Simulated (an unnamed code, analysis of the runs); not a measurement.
# linear Y chain: one bond drawn out, part 3 of 3

Wanted: the passage from contact to tunnelling in a linear Y chain.

unnamed code; DFT PBE, plane waves, PAW; relaxation of a chain's period (the session's first sound run).

So far, conductance of the junction (G₀): step 4 (transmission, stretch of the bond -0.2 Å, k-mesh 1×1×4) 3.90; step 9 (stretch of the bond 1.8 Å) 1.05; step 11 (stretch of the bond 2.5 Å) 0.530; step 12 (stretch of the bond 3.3 Å) 0.195; step 13 (stretch of the bond 4.2 Å, k-mesh 1×1×3) 0.0507.

### 15. Fit

This step: exponential fit of the tunnelling conductance (analysis of the runs above).

A straight line through the logarithm tests for exponential decay.

Conductance of the junction against stretch of one bond:

```csv
stretch of one bond (Å),conductance of the junction (G₀)
1.800,1.05
2.500,0.530
3.300,0.195
4.200,0.0507
```

Least-squares line through the logarithm of the conductance of the junction (ln values against stretch of one bond). The fit:

```csv
slope,intercept,r.m.s. residual,points
-1.27,2.446,0.1008,4
```

By hand, from the two widest gaps: β = ln(0.195 / 0.0507) / 0.9 Å = 1.49 per Å. With G ∝ exp(−2κd), κ = 0.747 Å⁻¹, and a flat barrier of ħ²κ²/2m = 3.81 eV·Å² × κ² = 2.13 eV would give it.

### 16. A repeat with changed settings: output.transmission.reduced_basis = false

This step: DFT PBE, plane waves, PAW; transmission of a junction in a chain; changed: output.transmission.reduced_basis = false (unnamed code).

The atoms of the transmission run (1.2 Å) are kept and the input is varied, to see whether the result depends on it.

input.yaml

```yaml
crystal:
  lattice:
    - [7.5, 0.0, 0.0]
    - [0.0, 7.5, 0.0]
    - [0.0, 0.0, 37.0542936312]
  atoms:
    - { symbol: "Y", position: [0.5, 0.5, 0.0] }
    - { symbol: "Y", position: [0.5, 0.5, 0.080634591] }
    - { symbol: "Y", position: [0.5, 0.5, 0.161269182] }
    - { symbol: "Y", position: [0.5, 0.5, 0.241903772] }
    - { symbol: "Y", position: [0.5, 0.5, 0.322538363] }
    - { symbol: "Y", position: [0.5, 0.5, 0.403172954] }
    - { symbol: "Y", position: [0.5, 0.5, 0.516192455] }
    - { symbol: "Y", position: [0.5, 0.5, 0.596827046] }
    - { symbol: "Y", position: [0.5, 0.5, 0.677461637] }
    - { symbol: "Y", position: [0.5, 0.5, 0.758096228] }
    - { symbol: "Y", position: [0.5, 0.5, 0.838730818] }
    - { symbol: "Y", position: [0.5, 0.5, 0.919365409] }
kpoints:
  mp_grid: { grid: [1, 1, 4] }
scf:
  occupations: { method: fermi_dirac, width: 0.05 }
hamiltonian:
  xc: pbe
output:
  transmission:
    e_range: [-2, 2]
    de: 0.035
    kmesh: [1, 1]
    reduced_basis: false
    leads: [[11, 0]]
  dos: { projected: true, e_range: [-4, 3] }
  write_potential: true
  write_density: true
  volumetric_format: npy
```

The run is started by

```bash
> dft run input.yaml --threads 4 --pin off --max-ram 8192MiB --backend cpu --events-out ev --progress --plain --runs-dir out
```

It took 5.1 min on 4 threads of Intel Xeon Platinum 8259CL at 2.50GHz (Skylake/Cascade Lake), shared host; peak memory 3.4 GiB.

Numbers from this step:

```
energy at zero smearing                                      : -46149.8527 eV
transmission at the energy nearest the Fermi level, one spin : 1.873
step of the lead's Hamiltonian                               : 27.4 meV
conductance of the junction                                  : 1.856 G₀
```

The transmission, one spin by energy, zero at the Fermi level:

energy (eV), transmission, one spin and a bar from the least value:
```
   -2.000       0.80 
   -1.790       0.94 ##
   -1.615       0.98 ###
   -1.405       0.96 ##
   -1.195       0.90 ##
   -0.985       0.87 #
   -0.810       0.87 #
   -0.600       0.86 #
   -0.390       1.06 ####
   -0.215       1.32 ########
   -0.005       1.87 ################
    0.030       1.88 ################
    0.205       1.74 ##############
    0.415       1.60 ############
    0.520       2.54 ###########################
    0.590       2.35 ########################
    0.730       2.77 ##############################
    0.800       2.19 #####################
    1.010       1.72 ##############
    1.185       1.52 ###########
    1.395       1.10 #####
    1.605       1.11 #####
    1.815       0.97 ###
```

It took 5.1 min against 62 s for the run it varies, and the conductance is 1.86 G₀ against 1.86 G₀.

The transmission at the energy nearest the Fermi level, one spin, channels at the energy nearest the Fermi level, one spin, step of the lead's Hamiltonian and conductance of the lead as this run defines it stay within 0.2 % plus 0.001 of the run it varies.

### 17. A repeat with changed settings

This step: DFT PBE, plane waves, PAW; transmission of a junction in a chain; changed: output.transmission.leads = [[0, 6], [1, 11]], scf.max_iter = 80 (unnamed code).

The input of the transmission run (1.2 Å) is made doubtful on purpose.

input.yaml: that of step 16 with these lines changed.

```diff
@@ -22,2 +22,3 @@
   occupations: { method: fermi_dirac, width: 0.05 }
+  max_iter: 80
 hamiltonian:
@@ -29,4 +30,4 @@
     kmesh: [1, 1]
-    reduced_basis: false
-    leads: [[11, 0]]
+    reduced_basis: true
+    leads: [[0, 6], [1, 11]]
   dos: { projected: true, e_range: [-4, 3] }
```

Run time: 0.09 s. Hardware: 4 threads; peak memory 0.12 GiB.

The program refused the input before any cycle.

The program's message: “Error: inconsistent input (output.transmission.leads, crystal): the periods of the leads [6, 0] and [11, 1] meet, or the projector sphere of an atom reaches both: name sites farther apart, or add laye …”

The change that led to it: output.transmission.leads = [[0, 6], [1, 11]].

### 18. Outcome

| Item | Value |
| --- | --- |
| conductance, bond stretched by -0.2 Å | 3.90 G₀ |
| conductance, bond stretched by 0.3 Å | 3.77 G₀ |
| conductance, bond stretched by 0.7 Å | 2.95 G₀ |
| conductance, bond stretched by 1.2 Å | 1.86 G₀ |
| conductance, bond stretched by 1.8 Å | 1.05 G₀ |
| conductance, bond stretched by 2.5 Å | 0.530 G₀ |
| conductance, bond stretched by 3.3 Å | 0.195 G₀ |
| conductance, bond stretched by 4.2 Å | 0.0507 G₀ |
| mean slope of −ln G over the 4 widest gaps | 1.27 per Å, one decade in 1.81 Å |

What this shows: The conductance falls from 3.90 G₀ to 0.0507 G₀ as the bond goes from -0.2 to 4.2 Å of stretch. The fit over the 4 widest gaps begins near contact or bends, so its slope of 1.27 per Å is a mean and no vacuum decay constant. The other bonds were kept at the relaxed length, so the jump to contact of a real chain is absent. Transport is coherent and elastic here: the atoms are frozen, so scattering by vibrations plays no part. In 6 runs the program finds the step of the lead's Hamiltonian too large, so longer leads may change the transmission. One term of the program's error estimate for a conductance, of a junction or of the perfect wire, reaches 17 % in this session. A junction with open d shells ran without spin, and none was tried there; atoms at the junction may want a moment. The lead's cell of one atom keeps the chain straight and evenly spaced; a zigzag or dimerised form may lie lower.

[Logs are printed without paths, hosts, clocks, repeated set-up lines and the standing remarks that a program may print on its own settings, such as how far it seeks lower states.]

[Hosts, paths, dates, database ids (printed as entryN), source tags and the programs' standing remarks are cut or masked in the printed files.]
